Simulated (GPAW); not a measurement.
# Te K ELNES/XANES of zinc-blende (ZnTe)₁₋ₓ(CdTe)ₓ at x = 0.875 from DFT

What does the Te K edge look like in zinc-blende (ZnTe)₁₋ₓ(CdTe)ₓ at x = 0.875?

Calculated with GPAW 26.7.0; X-ray absorption from dipole matrix elements to empty bands, plane-wave PAW LDA.

### Step 1. The structure

The cell holds 16 atoms: 1 Zn, 8 Te and 7 Cd. Cell: a = 9.099 Å, b = 9.099 Å, c = 9.099 Å, α = 60.0°, β = 60.0°, γ = 60.0°. 16-atom zinc-blende cell, 7 of 8 Zn sites taken by Cd at random, lattice constants typed for the ends and interpolated (Vegard).

### Step 2. Relaxation

Bond lengths around the absorber set the edge shape, so the atoms are relaxed before any spectrum.

Contents of relax.py:

```python
import numpy as np
from ase import Atoms
from ase.parallel import parprint, paropen
from gpaw import GPAW, PW, FermiDirac, Mixer, MixerDif, setup_paths
from ase.optimize import BFGS

atoms = Atoms('ZnTeCdTeCdTeCdTeCdTeCdTeCdTeCdTe',
    cell=[[0, 6.433875, 6.433875],
     [6.433875, 0, 6.433875],
     [6.433875, 6.433875, 0]],
    scaled_positions=[[0.99864, 0.002569, 0.999635],
     [0.129057, 0.126088, 0.129702],
     [0.001427, 0.001198, 0.500438],
     [0.128288, 0.126109, 0.622766],
     [0.999672, 0.49599, 0.999854],
     [0.130112, 0.62781, 0.123969],
     [0.997486, 0.500002, 0.504265],
     [0.124702, 0.627358, 0.627497],
     [0.500082, 0.999429, 0.994616],
     [0.619991, 0.125034, 0.126278],
     [0.503515, 0.999164, 0.501129],
     [0.625866, 0.124581, 0.624964],
     [0.500559, 0.503038, 0.998749],
     [0.623983, 0.624401, 0.125396],
     [0.498948, 0.499725, 0.501375],
     [0.62834, 0.623325, 0.622962]],
    pbc=True)
atoms.calc = GPAW(legacy_gpaw=True, mode=PW(400, force_complex_dtype=True), xc='LDA', setups={},
    kpts={'size': (3, 3, 3), 'gamma': True}, occupations=FermiDirac(0.08),
    charge=0, mixer=Mixer(0.1, 5, 50), maxiter=150,
    convergence={'density': 0.0001, 'eigenstates': 1e-6}, txt='relax.txt')
steps = []
opt = BFGS(atoms, logfile='-')
opt.attach(lambda: steps.append([atoms.get_potential_energy(), float(np.linalg.norm(atoms.get_forces(), axis=1).max())]))
done = opt.run(fmax=0.05, steps=30)
out = dict(done=bool(done), steps=steps, frac=atoms.get_scaled_positions().tolist())
import json
with paropen('out.json', 'w') as f:
    json.dump(out, f)
```

Run with:

```sh
OMP_NUM_THREADS=1 mpirun -n 4 gpaw python relax.py
```

Numbers of over 12 decimals in the logs are rounded to 6 here.

The log of the run:

```text
Input parameters:
  convergence: {density: 0.0001,
                eigenstates: 1e-06}
  kpts: {gamma: True,
         size: (3, 3, 3)}
  maxiter: 150
  mixer: {backend: pulay,
          beta: 0.1,
          method: separate,
          nmaxold: 5,
          weight: 50}
  mode: {ecut: 400.0,
         force_complex_dtype: True,
         name: pw}
  occupations: {fixmagmom: False,
                name: fermi-dirac,
[...]
14 Cd   -0.00392    0.00913    0.01028
 15 Te    0.00551   -0.00503    0.00123
Step     Time          Energy          fmax
BFGS:    0 02:04:03      -49.599028        0.961793
BFGS:    1 02:04:28      -49.642054        0.902037
BFGS:    2 02:05:09      -49.858126        0.195390
BFGS:    3 02:05:40      -49.864728        0.129113
BFGS:    4 02:05:59      -49.866443        0.130279
BFGS:    5 02:06:42      -49.865989        0.120229
BFGS:    6 02:07:17      -49.873305        0.042833
[key lines of the parts left out:]
Converged after 8 iterations.
Dipole moment: (-41.168564, -41.856047, -41.898891) |e|*Ang
Free energy:    -49.873305
Fermi level: 3.78569
```

It took 4.4 min on 4 MPI ranks of AMD EPYC 7B13 (Zen 3), shared host; peak memory 0.44 GiB; 18 min of CPU time.

In 6 steps the energy fell by 274 meV (energies extrapolated to zero smearing) and the largest force to 0.043 eV/Å. Atom 2 (Te; the text counts from 1, the script from 0) is among those that moved most, by 0.18 Å.

### Step 3. The field without a hole

The ground state comes first: it tells whether the system has a gap, which decides how the excited electron is treated.

Contents of scf.py:

```python
import numpy as np
from ase import Atoms
from ase.parallel import parprint, paropen
from gpaw import GPAW, PW, FermiDirac, Mixer, MixerDif, setup_paths
from gpaw.test import gen
setup_paths.insert(0, '.')
gen('Te', name='nch1s', xcname='LDA', corehole=(1, 0, 0), write_xml=True)
from gpaw.mpi import world
world.barrier()

atoms = Atoms('ZnTeCdTeCdTeCdTeCdTeCdTeCdTeCdTe',
    cell=[[0, 6.433875, 6.433875],
     [6.433875, 0, 6.433875],
     [6.433875, 6.433875, 0]],
    scaled_positions=[[0.9987406, 0.0021202, 0.0010694],
     [0.1206414, 0.1197304, 0.120901],
     [0.0029493, 0.001727, 0.5005726],
     [0.1218425, 0.1208009, 0.6410507],
     [0.0017753, 0.4989662, 0.0027067],
     [0.1199099, 0.6416006, 0.120321],
     [0.0021131, 0.4999294, 0.4989811],
     [0.1246956, 0.6257788, 0.6266593],
     [0.5002096, 0.0000978, 0.9990805],
     [0.6396109, 0.1205303, 0.1190777],
     [0.5013289, 0.0004187, 0.4981774],
     [0.6264874, 0.1255779, 0.6237135],
     [0.4991391, 0.4996912, 0.000685],
     [0.6253422, 0.6242822, 0.1254617],
     [0.4989589, 0.5006552, 0.5004869],
     [0.6260902, 0.6245174, 0.6246079]],
    pbc=True)
atoms.calc = calc = GPAW(legacy_gpaw=True, mode=PW(400, force_complex_dtype=True), xc='LDA', setups={1: 'nch1s'},
    kpts={'size': (2, 2, 2), 'gamma': True}, occupations=FermiDirac(0.05),
    charge=0, mixer=Mixer(0.1, 5, 50), maxiter=150,
    convergence={'density': 0.0001, 'eigenstates': 1e-6}, txt='scf.txt')
energy = atoms.get_potential_energy() + calc.get_reference_energy()
ef = calc.get_fermi_level()
out = dict(energy=energy, fermi=ef, forces=atoms.get_forces().tolist())
parprint(f'all-electron energy {energy:.4f} eV, Fermi level {ef:.4f} eV')
ev = np.array([[calc.get_eigenvalues(k, s) for k in range(len(calc.get_ibz_k_points()))] for s in range(calc.get_number_of_spins())])
out['homo'], out['lumo'], out['counts'] = ev[ev < ef].max(), ev[ev > ef].min(), sorted(set((ev < ef).sum((0, 2)).tolist()))
out['filled'] = (ev[:, 0] < ef).sum(1).tolist()
import json
with paropen('out.json', 'w') as f:
    json.dump(out, f)
```

Run with:

```sh
OMP_NUM_THREADS=1 mpirun -n 4 gpaw python scf.py
```

The log of the run:

```text
Input parameters:
  convergence: {density: 0.0001,
                eigenstates: 1e-06}
  kpts: {gamma: True,
         size: (2, 2, 2)}
  maxiter: 150
  mixer: {backend: pulay,
          beta: 0.1,
          method: separate,
          nmaxold: 5,
          weight: 50}
  mode: {ecut: 400.0,
         force_complex_dtype: True,
         name: pw}
  occupations: {fixmagmom: False,
                name: fermi-dirac,
                width: 0.05}
  setups: {1: nch1s}

Initialize ...

[... PAW data sets ...]

Reference energy: -2590139.637413  # eV

Spin-paired calculation

[... convergence settings ...]
Symmetries present (total): 1
  [... symmetry matrices ...]

8 k-points: 2 x 2 x 2 Monkhorst-Pack grid + [1/4,1/4,1/4]
8 k-points in the irreducible part of the Brillouin zone
       k-points in crystal coordinates                weights
   0:     0.00000000    0.00000000    0.00000000          1/8
   1:     0.00000000    0.00000000    0.50000000          1/8
   2:     0.00000000    0.50000000    0.00000000          1/8
   3:     0.00000000    0.50000000    0.50000000          1/8
   4:     0.50000000    0.00000000    0.00000000          1/8
   5:     0.50000000    0.00000000    0.50000000          1/8
   6:     0.50000000    0.50000000    0.00000000          1/8
   7:     0.50000000    0.50000000    0.50000000          1/8

Wave functions: Plane wave expansion
  Cutoff energy: 400.000 eV
  Number of coefficients (min, max): 9640, 9721
  Pulay-stress correction: 0.000000 eV/Ang^3 (de/decut=0.000000)
  Using FFTW library
  Wavefunction extrapolation:
    Improved wavefunction reuse through dual PAW basis

Occupation numbers: Fermi-Dirac:
  width: 0.0500  # eV

Eigensolver
   Davidson(niter=2)

Densities:
  Coarse grid: 42*42*42 grid
  Fine grid: 84*84*84 grid
  Total Charge: 0.000000

Density mixing:
  Method: separate
  Backend: pulay
  Linear mixing parameter: 0.1
  old densities: 5
  Width of damping distribution: 1.1
  Damping of long wavelength oscillations: 50

[... Hamiltonian set-up ...]
Number of atoms: 16
Number of atomic orbitals: 104
Number of bands in calculation: 91
Number of valence electrons: 144
Bands to converge: occupied

... initialized

Initializing position-dependent things.

Density initialized from atomic densities
Creating initial wave functions:
  91 bands from LCAO basis set

                                Te

                      Te
           Zn              Cd
                 Cd     Te
              Te             Cd
                              Te
                   CTe
                         Cd

               Cd     Te

            Te   Cd

Atomic positions and initial magnetic moments

Positions:
   0 Zn     0.020521    6.432653    6.439413    ( 0.0000,  0.0000,  0.0000)
   1 Te     1.548192    1.554054    1.546522    ( 0.0000,  0.0000,  0.0000)
   2 Cd     3.231733    3.239597    0.030087    ( 0.0000,  0.0000,  0.0000)
   3 Te     4.901658    4.908359    1.561137    ( 0.0000,  0.0000,  0.0000)
   4 Cd     3.227701    0.028837    3.221708    ( 0.0000,  0.0000,  0.0000)
   5 Te     4.902108    1.545616    4.899463    ( 0.0000,  0.0000,  0.0000)
   6 Cd     6.426865    3.223977    3.230079    ( 0.0000,  0.0000,  0.0000)
[...]
13 Te     4.823759    4.830578    8.039927    ( 0.0000,  0.0000,  0.0000)
  14 Cd     6.441223    6.430309    6.431392    ( 0.0000,  0.0000,  0.0000)
  15 Te     8.036716    8.046835    8.046253    ( 0.0000,  0.0000,  0.0000)

Unit cell:
           periodic     x           y           z      points  spacing
  1. axis:    yes    0.000000    6.433875    6.433875    42     0.1769
  2. axis:    yes    6.433875    0.000000    6.433875    42     0.1769
  3. axis:    yes    6.433875    6.433875    0.000000    42     0.1769

  Lengths:   9.098873   9.098873   9.098873
  Angles:   60.000000  60.000000  60.000000

Effective grid spacing dv^(1/3) = 0.1930

iter:   1   -51.040279
iter:   2   -50.504055   -1.34  -1.28
iter:   3   -49.429247   -1.47  -1.34
iter:   4   -49.421603   -2.74  -1.62
iter:   5   -49.704491   -1.91  -1.66
iter:   6   -49.346064   -2.26  -2.02
iter:   7   -49.340337   -2.89  -2.62
iter:   8   -49.339130c  -4.54  -2.99
iter:   9   -49.338971c  -4.52  -3.30
iter:  10   -49.338861c  -4.84  -3.36
iter:  11   -49.338826c  -5.16  -3.63
iter:  12   -49.338786c  -6.17c -3.90
iter:  13   -49.338743c  -5.54  -3.91
iter:  14   -49.338742c  -7.02c -4.09c

Converged after 14 iterations.

Dipole moment: (-41.034936, -41.723099, -41.765430) |e|*Ang

Energy contributions relative to reference atoms: (reference = -2590139.637413)

Kinetic:       +123.029670
Potential:     -112.523923
External:        +0.000000
XC:             -62.192559
Entropy (-ST):   -0.001593
Local:           +2.348867
SIC:             +0.000000
--------------------------
Free energy:    -49.339538
Extrapolated:   -49.338742

Showing only first 2 kpts
 Kpt  Band  Eigenvalues  Occupancy
  0    70      3.48882    1.99304
  0    71      3.49023    1.99285
  0    72      3.99939    0.02084
  0    73      5.04383    0.00000

  1    70      3.09156    2.00000
  1    71      3.09279    2.00000
  1    72      5.16161    0.00000
  1    73      5.39214    0.00000

Fermi level: 3.77170

Gap: 0.509 eV
Transition (v -> c):
  (s=0, k=0, n=71, [0.00, 0.00, 0.00]) -> (s=0, k=0, n=72, [0.00, 0.00, 0.00])
No difference between direct/indirect transitions

Forces in eV/Ang:
  0 Zn   -0.01974    0.00713   -0.00162
  1 Te    0.02098    0.01261    0.01413
  2 Cd   -0.00754   -0.02260    0.00174
  3 Te   -0.00886   -0.01255    0.00183
  4 Cd   -0.00710   -0.00367   -0.01864
  5 Te   -0.00415    0.00898    0.00648
  6 Cd   -0.00185    0.00478   -0.00648
[...]
13 Te    0.00524    0.00777    0.01554
 14 Cd   -0.00692    0.01068    0.01022
 15 Te    0.01127   -0.00477   -0.00044
Scalar-relativistic atomic LDA calculation for Te (Tellurium, Z=52)
Core hole in 1s state (1s occupation: 2.0)
750 radial gridpoints.
|------------------------------------------------|
|------------------------------------------------|
[... the atom generator's iteration count ...]

Energy contributions:
-------------------------
Kinetic:    +7100.534129
XC:          -169.800295
Potential: -13716.036721
-------------------------
Total:      -6785.302887

state      eigenvalue         ekin         rmax
-----------------------------------------------
1s^2.0 : -1159.499364  1477.979927        0.018
2s^2.0 :  -177.914127   308.802860        0.102
2p^6.0 :  -159.964965   291.747787        0.081
3s^2.0 :   -35.388430    89.168305        0.293
3p^6.0 :   -29.529919    82.706717        0.286
3d^10.0:   -20.591878    75.475207        0.238
4s^2.0 :    -6.020315    25.005627        0.701
4p^6.0 :    -4.197418    21.412968        0.737
4d^10.0:    -1.532718    15.146638        0.811
5s^2.0 :    -0.563619     3.926703        1.785
5p^4.0 :    -0.224650     2.336002        2.157
-----------------------------------------------
(units: Bohr and Hartree)

Generating PAW setup
Kinetic energy of the core from tauc = 7301.608833
Cutoffs:
rc(s)=2.230
rc(p)=2.260
rc(d)=2.340
rc(vbar)=2.160
rc(comp)=2.160
rc(nct)=2.340

Kinetic energy of the core states: 7083.336716
Charge: 0.0
Core electrons: 46.0
Valence electrons: 6.0
Pseudo-core charge: 1.904437
Shape function alpha=2.143
Pseudo-electron charge 8.604208
state    eigenvalue         norm
--------------------------------
5s(2) :    -0.563619     1.261507
*s    :     0.436381
5p(4) :    -0.224650     1.044190
*p    :     0.775350
*d    :     0.000000
--------------------------------

Diagonalizing with gridspacing h=0.050

state   all-electron     PAW
-------------------------------
5s:      -0.563619    -0.566817
5p:      -0.224650    -0.225887
*d:                    0.033165
*f:                    0.071329
-------------------------------
all-electron energy -2590188.9762 eV, Fermi level 3.7717 eV
```

Elapsed: 41 s, on 4 MPI ranks; peak memory 0.4 GiB.

The mesh shows a gap of 0.51 eV. The excited electron is kept all the same, so that all members of the series, with or without a gap, are treated alike.

### Step 4. Reference energy of the cell

The photon energy needs a difference of total energies, so the cell and mesh of the coming hole run are first run without a hole.

Edit scf.py of step 3 so:

```diff
@@ -32,3 +32,3 @@
 atoms.calc = calc = GPAW(legacy_gpaw=True, mode=PW(400, force_complex_dtype=True), xc='LDA', setups={1: 'nch1s'},
-    kpts={'size': (2, 2, 2), 'gamma': True}, occupations=FermiDirac(0.05),
+    kpts={'size': (3, 3, 3), 'gamma': True}, occupations=FermiDirac(0.02),
     charge=0, mixer=Mixer(0.1, 5, 50), maxiter=150,
```

The log of the run:

```text
Input parameters:
  convergence: {density: 0.0001,
                eigenstates: 1e-06}
  kpts: {gamma: True,
         size: (3, 3, 3)}
  maxiter: 150
  mixer: {backend: pulay,
          beta: 0.1,
          method: separate,
          nmaxold: 5,
          weight: 50}
  mode: {ecut: 400.0,
         force_complex_dtype: True,
         name: pw}
  occupations: {fixmagmom: False,
                name: fermi-dirac,
[...]
5s(2) :    -0.563619     1.261507
*s    :     0.436381
5p(4) :    -0.224650     1.044190
*p    :     0.775350
*d    :     0.000000
--------------------------------

Diagonalizing with gridspacing h=0.050

state   all-electron     PAW
-------------------------------
5s:      -0.563619    -0.566817
5p:      -0.224650    -0.225887
*d:                    0.033165
*f:                    0.071329
-------------------------------
all-electron energy -2590189.5099 eV, Fermi level 3.7381 eV
[key lines of the parts left out:]
Converged after 14 iterations.
Dipole moment: (-41.167055, -41.855365, -41.897881) |e|*Ang
Free energy:    -49.872449
Fermi level: 3.73810
```

The job ended after 67 s (4 MPI ranks; peak memory 0.42 GiB).

Reference energy: -2590189.510 eV with the cores included.

[end of part 1 of 2]

[Banner, clock and machine lines of the logs are left out without a mark of their own.]

[Logs are printed without paths, hosts, clocks, repeated set-up lines and the standing remarks that a program may print on its own settings, such as how far it seeks lower states.]

[Hosts, paths, dates, database ids (printed as entryN), source tags and the programs' standing remarks are cut or masked in the printed files.]

[Lists of maxima count a maximum above −3 eV only where it reaches 4 % of the highest in the window and stands out from its surroundings by 2 % of it (1.5 % where it reaches 55 %); shoulders and weaker maxima are passed over, and of the rest the first, up to two pre-edge ones and the few strongest are named.]
